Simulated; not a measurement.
# CdF2 (fluorite (111) film, 2 layers): band gap by G0W0 on LDA, part 2 of 2

How far does one-shot GW move the LDA gap of CdF2 (fluorite (111) film, 2 layers)?

LDA, then G0W0 on it, plane waves, PAW. Known limits of the many-body steps: finite bands, screening cutoff and k mesh; no spin-orbit coupling in G0W0; d shells not analysed; screening cutoff under 40 eV in some runs.

So far. Step 2 (Relaxation): The program's warnings for this run: xc potential rough in thin density. Step 3 (Bands along the symmetry lines): Over mesh and path the gap is 3.195 eV, from k = (0.500, 0.000, 0.000) to k = Γ. The least direct gap found is 3.457 eV, at k = Γ. The program's warnings for this run: xc potential rough in thin density.

## 4. One-shot GW

G0W0 replaces the xc potential by a self-energy built once from the orbitals of the start. Levels are corrected in the window of bands that the input names, at points of the mesh.

This step: G0W0 on LDA, plane waves, PAW.

File input.yaml:

```yaml
crystal:
  lattice:
    - [3.809891337, 0.0, 0.0]
    - [-1.9049456685, 3.2994626835, 0.0]
    - [0.0, 0.0, 32.1]
  atoms:
    - { symbol: F, position: [0.6666666667, 0.3333333333, 0.5239736526] }
    - { symbol: Cd, position: [0.0, 0.0, 0.5466191517] }
    - { symbol: F, position: [0.3333333333, 0.6666666667, 0.5690935133] }
    - { symbol: F, position: [0.3333333333, 0.6666666667, 0.4309064867] }
    - { symbol: Cd, position: [0.6666666667, 0.3333333333, 0.4533808483] }
    - { symbol: F, position: [0.0, 0.0, 0.4760263474] }
  periodic: [true, true, false]
kpoints:
  mp_grid: { grid: [6, 6, 1] }
hamiltonian:
  xc: lda
scf:
  occupations: { method: fixed }
  convergence: { dr2_threshold: 1.0e-10 }
gw:
  n_empty_bands: 480
  ecut_chi: 65.0
  qp_bands: [v2, c2]
  qp_kpoints: band_edges
  screening: { model: contour_deformation }
```

On the command line:

```
dft run input.yaml --threads 8 --pin off --max-ram 17510MiB --backend cpu --events-out ev --progress --plain --runs-dir out
```

Numbers of over 12 decimals in the logs are rounded to 6 here.

Log:

```text
[...]
Crystal: 6 atoms, lattice volume = 403.516 Å³
Basis set: ecut = 420 eV, 7871 PW (Γ)
Bands: 41, of which v1, the nominal top of the filled ones, is band 34 counted from 1 (33 counted from 0)
Symmetry: 12 space group operations
[...]
k-points: 7 of 36
[...]
SCF iter   1: F=—  HF=-19411.825903 eV  |F-HF|=—  |Δ(HF+E_count)|=         —  Δρ=9.46e-3  dr2=2.60e-1  ethr=1.77e-3  ⟨swp⟩=7.0  Hψ=1240  notcnv=0  defer=35
[...]
SCF iter  10: F=-19411.746321 eV  HF=-19411.746321 eV  |F-HF|=3.27e-11  |Δ(HF+E_count)|=  1.86e-10  Δρ=3.66e-8  dr2=4.46e-12  ethr=1.00e-12  ⟨swp⟩=21.3  Hψ=1578  notcnv=0
SCF 1 converged in 10 iterations: F = -19411.746321 eV  dr2 = 4.46e-12
[...]
WARN: eigensolver did not converge (k=0): 1 band(s) unlocked after 6 eigensolves, warm-restarted (20 sweeps on the last) at ethr=1.31e-11 eV (storage-precision floor; scheduled 1.00e-12 eV) (lowest unlocked band 517, counted from 0; max residual 6.50e-4 eV among the unlocked bands, 6.50e-4 eV over every band; other slots of this pass that fall short are told together in one closing line; warning suppressed until the next SCF loop or pass starts)
G₀W₀ screening: q 1/7
[... further progress lines ...]
SCF converged after 10 iterations
Free energy (F): -19411.746321 eV
[...]
Internal energy: -19411.746321 eV  (E = F + TS)
E sigma→0 (E₀):  -19411.746321 eV
Fermi energy:    -8.374481 eV
[...]
--- Band table (eV; the first three rows and the last of 7) ---
  k-point 0: bands = [... 30 lower, -8.6794, -8.6794, -8.6362, -8.6362, -5.1792, -3.7752, -0.7246 (-0.7249°), -0.0706 (-0.0990°?), ... 3 higher]
  k-point 1: bands = [... 30 lower, -8.7751, -8.6968, -8.6040, -8.5777, -4.3948, -3.3011, -0.3889 (-0.3890°), 0.2661 (0.2470°), ... 3 higher]
  k-point 2: bands = [... 30 lower, -8.7900, -8.7140, -8.4910, -8.4446, -2.8075, -2.1956, 0.5023 (0.5023°), 1.0320 (1.0311°), ... 3 higher]
  k-point 6: bands = [... 30 lower, -8.7289, -8.6241, -8.6241, -8.5461, -1.3228, -1.3228, 1.8684, 1.9010, ... 3 higher]
  ° read free of the cell's end (the report's vacuum.weakly_bound_levels)
[...]
--- G₀W₀: contour deformation, 6 samples at zero and on the imaginary axis and 3 off it, 36 q-points, 480 empty bands' worth ---
  eigenvalues of the whole cell's RPA ε∞ on this k-mesh (on a slab, of 1 + 4πα/V) = 1.1226, 1.4118, 1.4118; static W/v taken at q = 0 is 0.799681
  band pass: the eigensolver left bands unlocked in 1 slot; of largest residual, k=0: 1 band unlocked, the lowest band 518 (counted from 1), max residual 6.50e-4 eV over all its bands; `*` marks the rows of those k-points, and any row can be off: every row's sums read bands of every k-point
  gw.qp_kpoints: band_edges: 7 of 7 stored k-points solved, in 1 pass; an edge of the gap read off the rows below is read off those points alone
  `?` marks the rows in doubt; gw_qp.tsv's column doubts and the gw_qp event give each row's grounds
    ik  band        ε_KS         Σx   Σc(E_QP)       V_xc       Z   E_QP_lin       E_QP  E_QP is
     0    33     -8.6362   -34.2494     5.3338   -27.1785  0.7723   -10.4377   -10.3733  root *
     0    34     -8.6362   -34.2494     5.3338   -27.1785  0.7723   -10.4377   -10.3733  root *
     0    35     -5.1792    -9.1411    -3.0694   -13.9420  0.8617    -3.4188    -3.4478  root *
     0    36     -3.7752    -9.2377    -2.8479   -13.9080  0.8532    -1.9111    -1.9529  root *
     1    33     -8.6040   -33.7930     5.3945   -26.7015  0.7707   -10.3617   -10.3010  root
     1    34     -8.5777   -33.6639     5.3632   -26.6157  0.7701   -10.3221   -10.2628  root
     1    35     -4.3948   -10.5233    -2.8938   -15.2253  0.8517    -2.5516    -2.5866  root
     1    36     -3.3011    -9.4716    -2.9187   -14.2724  0.8488    -1.3693    -1.4191  root
     2    33     -8.4910   -33.6316     5.3758   -26.5827  0.7701   -10.2221   -10.1642  root
     2    34     -8.4446   -33.2404     5.4301   -26.1793  0.7690   -10.1291   -10.0755  root
     2    35     -2.8075   -11.6062    -3.0523   -16.6855  0.8361    -0.7172    -0.7805  root
     2    36     -2.1956   -10.1069    -3.1814   -15.3371  0.8361    -0.0710    -0.1468  root
     3    33     -8.4441   -33.6114     5.3753   -26.5708  0.7703   -10.1662   -10.1094  root
     3    34     -8.3745   -33.2429     5.4406   -26.1825  0.7691   -10.0463    -9.9942  root
     3    35     -1.6794   -12.0545    -3.3982   -17.6966  0.8218     0.6621     0.5645  root
     3    36     -1.5315   -11.0695    -3.4920   -16.7885  0.8249     0.7965     0.6956  root ?
     4    33     -8.6544   -32.9661     5.5516   -25.6742  0.7627   -10.4650   -10.3946  root
     4    34     -8.4676   -33.3374     5.4496   -26.2404  0.7689   -10.1702   -10.1150  root
     4    35     -3.2429   -11.4841    -2.9608   -16.4047  0.8401    -1.2268    -1.2831  root
     4    36     -2.5025    -9.9268    -3.0820   -15.0053  0.8399    -0.4400    -0.5061  root
     5    33     -8.5560   -32.7852     5.6047   -25.4955  0.7625   -10.3039   -10.2411  root
     5    34     -8.4466   -33.0401     5.5138   -25.8840  0.7665   -10.1446   -10.0889  root
     5    35     -1.8700   -11.8681    -3.3333   -17.3924  0.8256     0.4119     0.3211  root
     5    36     -1.5447   -10.9147    -3.4432   -16.5638  0.8250     0.7588     0.6612  root
     6    33     -8.6241   -32.8638     5.5404   -25.7028  0.7657   -10.2993   -10.2447  root
     6    34     -8.5461   -32.2808     5.8925   -24.6533  0.7537   -10.3539   -10.2812  root
     6    35     -1.3228   -11.5968    -3.5764   -17.4602  0.8196     1.0764     0.9641  root ?
     6    36     -1.3228   -11.5968    -3.5764   -17.4602  0.8196     1.0764     0.9641  root ?
```

Elapsed: 2.6 min, on 8 threads of Arm Neoverse V1, shared host; peak memory 5.2 GiB.

This step gave:

| Property | Result |
| --- | --- |
| bands summed | 514 |
| plane waves in the screening matrix | 517 |
| q-points in the mesh | 36 |
| G0W0 gap over the corrected points | 6.546 eV |
| k of the valence top | 0, -0.5, 0 |
| k of the conduction bottom | 0, 0, 0 |
| starting gap on the mesh | 3.195 eV |
| Z at the valence top | 0.7691 |
| Z at the conduction bottom | 0.8617 |
| least direct G0W0 gap over the corrected points | 6.926 eV |

Over all 7 irreducible mesh points the G0W0 gap is 6.546 eV, from k = (0.000, -0.500, 0.000) to k = Γ. The LDA gap of this run on the mesh is 3.195 eV. The two states that bound the G0W0 gap lie that far apart at the start, so the correction of the gap is 6.546 − 3.195 = +3.351 eV. The program's warnings for this run: eigensolver not converged. The program marks 3 of the 28 corrected levels as in doubt (energies apart), neither edge state among them.

Labels follow the order of the start: v1 is the top filled band, c1 the lowest empty one; levels that stay degenerate share a row, the window can cut a multiplet, doubted levels are not marked in this list, bands outside the window were not corrected, and the list may be a part of the corrected levels. The levels before and after the correction (eV, zero at the valence-band top of each column):

```
           conduction bottom  valence top
Kohn-Sham               3.20         0.00
     G0W0               6.55         0.00
```

```csv
,level,occupation,energy (eV)
Kohn-Sham,Γ v2-v1,2,-0.262
Kohn-Sham,Γ c1,0,3.195
Kohn-Sham,Γ c2,0,4.599
Kohn-Sham,(0 -0.5 0) v2,2,-0.070
Kohn-Sham,(0 -0.5 0) v1,2,0.000
Kohn-Sham,(0 -0.5 0) c1,0,6.695
Kohn-Sham,(0 -0.5 0) c2,0,6.843
G0W0,Γ v2-v1,2,-0.379
G0W0,Γ c1,0,6.546
G0W0,Γ c2,0,8.041
G0W0,(0 -0.5 0) v2,2,-0.115
G0W0,(0 -0.5 0) v1,2,0.000
G0W0,(0 -0.5 0) c1,0,10.559
G0W0,(0 -0.5 0) c2,0,10.690
```

The parts of the quasiparticle energy for the two states that bound the G0W0 gap, in eV on the run's own scale (QP = start + Σx + Σc − Vxc, with Σc at the quasiparticle energy):

| edge | k | band | start | Σx | Σc | Vxc | Z | QP |
| --- | --- | --- | --- | --- | --- | --- | --- | --- |
| valence top | (0.000, -0.500, 0.000) | 34 | −8.374 | −33.243 | 5.441 | −26.183 | 0.769 | −9.994 |
| conduction bottom | Γ | 35 | −5.179 | −9.141 | −3.069 | −13.942 | 0.862 | −3.448 |

## 5. Spin-orbit coupling

This run has two-component orbitals with spin-orbit coupling.

This step: DFT, LDA with spin-orbit coupling, plane waves, PAW.

input.yaml, the sections that differ from step 4:

```yaml
kpoints:
  mp_grid: { grid: [6, 6, 1] }
  band_path:
    path: [[0.0, 0.0, 0.0], [0.5, 0.0, 0.0], [0.3333333333, 0.3333333333, 0.0]]
    npoints: 1
scf:
  occupations: { method: fixed }
  n_extra_bands: 12
magnetization:
  noncollinear: true
  spin_orbit: true
output:
  eigenvalues: true
  forces: true
  stress: true
  write_density: true
  write_potential: true
  elf: true
  volumetric_format: npy
# crystal, hamiltonian: as in step 4
# gw: removed
```

Log:

```text
[...]
non-collinear run that drives no moment, with spin-orbit: no starting moment large enough to seed its density (crystal.atoms[].spin), no starting occupations that ask for one, no magnetisation constraint and no magnetic field, so the semilocal B_xc is pinned to zero
Crystal: 6 atoms, lattice volume = 403.516 Å³
Basis set: ecut = 420 eV, 7871 PW (Γ)
Bands: 80, of which v1, the nominal top of the filled ones, is band 68 counted from 1 (67 counted from 0)
Symmetry: 12 space group operations + 12 with time reversal
[...]
k-points: 7 of 36
Projection manifold: j_resolved (fully-relativistic pseudo-atomic orbitals)
[...]
SCF iter   1: F=—  HF=-19420.133112 eV  |F-HF|=—  |Δ(HF+E_count)|=         —  Δρ=4.81e-2  dr2=9.79e0  dr2_m=0.00e0 (ungated)  ethr=3.10e-3  |M|=0.00e0 ∫|m|=0.00e0 μB  |m|>n=0.0e0 m-floor=0.0e0 τ_xc=0.0e0  β_m=0.30  ⟨swp⟩=7.0  Hψ=1203  notcnv=0  defer=56
[...]
spin=Noncollinear: Resta preconditioning applied to the charge; magnetization (m_x, m_y, m_z) channels mix plain (no charge-response kernel on spin).
SCF iter   2: F=—  HF=-19417.370602 eV  |F-HF|=—  |Δ(HF+E_count)|=    2.76e0  Δρ=1.55e-2  dr2=1.06e0  dr2_m=0.00e0 (ungated)  ethr=3.10e-3  |M|=0.00e0 ∫|m|=0.00e0 μB  |m|>n=0.0e0 m-floor=0.0e0 τ_xc=0.0e0  β_m=0.35  ⟨swp⟩=3.4  Hψ=605  notcnv=0  defer=56
[...]
SCF iter   9: F=-19416.945187 eV  HF=-19416.945187 eV  |F-HF|=2.45e-8  |Δ(HF+E_count)|=   5.02e-8  Δρ=3.13e-6  dr2=3.56e-8  dr2_m=0.00e0 (ungated)  ethr=1.47e-10  |M|=0.00e0 ∫|m|=0.00e0 μB  |m|>n=0.0e0 m-floor=0.0e0 τ_xc=0.0e0  ⟨swp⟩=38.0  Hψ=3788  notcnv=0
SCF 1 converged in 9 iterations: F = -19416.945187 eV  dr2 = 3.56e-8
[...]
SCF converged after 9 iterations
Magnetization: |M| = 0.0000 μB,  M = (+0.0000, +0.0000, +0.0000) μB
Absolute magnetization: 0.0000 μB (∫|m|)
  site 0: m = (+0.0000, +0.0000, +0.0000) μB, |m| = 0.0000 μB  (R = 0.93 Å)
  site 1: m = (+0.0000, +0.0000, +0.0000) μB, |m| = 0.0000 μB  (R = 0.93 Å)
  site 2: m = (+0.0000, +0.0000, +0.0000) μB, |m| = 0.0000 μB  (R = 0.95 Å)
  site 3: m = (+0.0000, +0.0000, +0.0000) μB, |m| = 0.0000 μB  (R = 0.95 Å)
  site 4: m = (+0.0000, +0.0000, +0.0000) μB, |m| = 0.0000 μB  (R = 0.93 Å)
  site 5: m = (+0.0000, +0.0000, +0.0000) μB, |m| = 0.0000 μB  (R = 0.93 Å)
Free energy (F): -19416.945187 eV
[...]
Internal energy: -19416.945187 eV  (E = F + TS)
E sigma→0 (E₀):  -19416.945187 eV
Fermi energy:    -8.369144 eV
[...]
--- Forces (eV/Å), atoms counted from 1 ---
  atom   1  F     -0.00000000     0.00000000     0.00266851
  atom   2  Cd    -0.00000000    -0.00000000    -0.01171234
  atom   3  F     -0.00000000    -0.00000000     0.00341798
  atom   4  F     -0.00000000     0.00000000    -0.00341798
  atom   5  Cd    -0.00000000     0.00000000     0.01171234
  atom   6  F     -0.00000000    -0.00000000    -0.00266851
  max |Σ_I F_I| component: 1.56e-17 eV/Å
--- 2D stress c σ (N/m, compression-positive) ---
       -6.300105       0.000000       0.000000
        0.000000      -6.300105       0.000000
        0.000000       0.000000       0.000000
  P = ½ c Tr σ = -6.3001 N/m
--- Band table (eV; the first three rows and the last of 7) ---
  k-point 0: bands = [... 64 lower, -8.6108, -8.6108, -8.5804, -8.5804, -5.1798, -5.1798, -3.7775, -3.7775, ... 8 higher]
  k-point 1: bands = [... 64 lower, -8.5826, -8.5826, -8.5644, -8.5644, -4.3960, -4.3960, -3.3035, -3.3035, ... 8 higher]
  k-point 2: bands = [... 64 lower, -8.4827, -8.4827, -8.4380, -8.4380, -2.8093, -2.8093, -2.1979, -2.1979, ... 8 higher]
  k-point 6: bands = [... 64 lower, -8.6115, -8.6115, -8.5433, -8.5433, -1.3271, -1.3271, -1.3211, -1.3211, ... 8 higher]
  ° read free of the cell's end (the report's vacuum.weakly_bound_levels)
[...]
```

Wall time 14 s (8 threads); peak memory 2.3 GiB.

Numbers from this step:

```
gap                             : 3.189 eV
valence top at                  : M
conduction bottom at            : Γ
least direct gap                : 3.401 eV
cell height                     : 32.10 Å
thickness between outer atoms   : 4.436 Å
ionisation potential (top face) : 8.369 eV
electron affinity (top face)    : 5.180 eV
```

Over mesh and listed points the gap is 3.189 eV, from k = (0.500, 0.000, 0.000) to k = Γ. The least direct gap found is 3.401 eV, at k = Γ. LDA+SOC against LDA: 3.189 − 3.195 = −0.006 eV, with the same mesh, set of files (read in its fully relativistic form for the spin-orbit run) and cutoff, and both edges at the same k points. The spin-orbit run sees mesh and listed points alone, so its gap is an upper bound: the coupling can move an edge off these points, and the change over the zone, its sign included where it is small, is not known. The program's warnings for this run: xc potential rough in thin density.

## 6. Side by side

Each gap is the least one over the points named; times are wall times on shared hosts, not benchmarks. A G0W0 time includes the run's own self-consistent start. Runs with listed points see these and the mesh alone, so an edge that moves elsewhere is missed. Rows marked * are further runs, not shown as steps, whose inputs differ from the G0W0 step on the same start in the columns given; solver thresholds can differ too. Symmetry makes (0.500, 0.000, 0.000) and (0.000, -0.500, 0.000) one point.

| level | mesh | files, cutoff | bands summed, screening | points | gap (eV) | valence top | conduction bottom | least direct gap (eV) | time |
| --- | --- | --- | --- | --- | --- | --- | --- | --- | --- |
| LDA | 6×6×1 | soft_2 PAW, 420 eV | - | mesh and path | 3.195 | (0.500, 0.000, 0.000) | Γ | 3.457 | 3.3 s |
| LDA+SOC | 6×6×1 | soft_2 PAW, 420 eV | - | mesh and listed points | 3.189 | (0.500, 0.000, 0.000) | Γ | 3.401 | 14 s |
| G0W0@LDA* | 6×6×1 | soft_2 PAW, 420 eV | 231, 36 eV | all 7 irreducible mesh points | 7.179 | (0.000, -0.500, 0.000) | Γ | 7.499 | 36 s |
| G0W0@LDA | 6×6×1 | soft_2 PAW, 420 eV | 514, 65 eV | all 7 irreducible mesh points | 6.546 | (0.000, -0.500, 0.000) | Γ | 6.926 | 2.6 min |

## 7. Outcome

| Item | Value |
| --- | --- |
| LDA gap over mesh and path | 3.195 eV, from k = (0.500, 0.000, 0.000) to k = Γ |
| G0W0@LDA gap over all 7 irreducible mesh points | 6.546 eV, from k = (0.000, -0.500, 0.000) to k = Γ |
| LDA+SOC gap over mesh and listed points | 3.189 eV |
| GW settings | 6×6×1 mesh, 480 empty bands, screening to 65 eV |
| known limits | finite bands, screening cutoff and k mesh; no spin-orbit coupling in G0W0; d shells not analysed; screening cutoff under 40 eV in some runs |

In words: Over all 7 irreducible mesh points the G0W0 gap is 6.546 eV, from k = (0.000, -0.500, 0.000) to k = Γ. The LDA gap of this run on the mesh is 3.195 eV. The two states that bound the G0W0 gap lie that far apart at the start, so the correction of the gap is 6.546 − 3.195 = +3.351 eV. The valence state moves by −9.994 − (−8.374) = −1.620 eV and the conduction state by −3.448 − (−5.179) = +1.731 eV, on the run's own scale; with 231 bands the edge states move by −2.033 and +1.951 eV, so the split between the edges depends on the bands and cutoff. Both edges that LDA shows over mesh and path lie at k points where levels were corrected. Levels at other points were not corrected, so a lower G0W0 gap elsewhere in the zone is not ruled out. From 231 bands and 36 eV to 514 bands and 65 eV the gap moves by 6.546 − 7.179 = −0.633 eV; bands and screening cutoff rise together, so their parts are not told apart. Two runs can't test a law of convergence, so the limit is not known. LDA+SOC against LDA: 3.189 − 3.195 = −0.006 eV, with the same mesh, set of files (read in its fully relativistic form for the spin-orbit run) and cutoff, and both edges at the same k points. The spin-orbit run sees mesh and listed points alone, so its gap is an upper bound: the coupling can move an edge off these points, and the change over the zone, its sign included where it is small, is not known. What spin-orbit coupling does to the G0W0 levels was not computed, so no sum with the G0W0 gap is formed. For the G0W0 step: the program's warnings for this run: eigensolver not converged. The program marks 3 of the 28 corrected levels as in doubt (energies apart), neither edge state among them. The G0W0 runs are scalar-relativistic. One-shot GW is known to converge slowly in bands for compounds with shallow d shells. The cell holds Cd; the filling of the d shell and its place against the gap were not analysed here. No pair of G0W0 runs that differ in the mesh alone is shown (6×6×1 is a supercell whose nearest images lie 23 Å apart), so the error from the mesh is not known here. G0W0 is shown with one set of atomic data (soft_2 PAW), so the error from the files is not known here. A screening cutoff under 40 eV is crude: G0W0@LDA with 231 bands at 36 eV.

[Paths, hosts, dates, memory and timing lines, banners, echoed tables and standing remarks are left out of the program output.]

[Logs are printed without paths, hosts, clocks, repeated set-up lines and the standing remarks that a program may print on its own settings, such as how far it seeks lower states.]

[Runs of the session that timed out or met a known fault of the program may be left out.]

[Cells called generated may have been cut or substituted from an entry of the Crystallography Open Database or the Materials Project.]

[Hosts, paths, dates, database ids (printed as entryN), source tags and the programs' standing remarks are cut or masked in the printed files.]
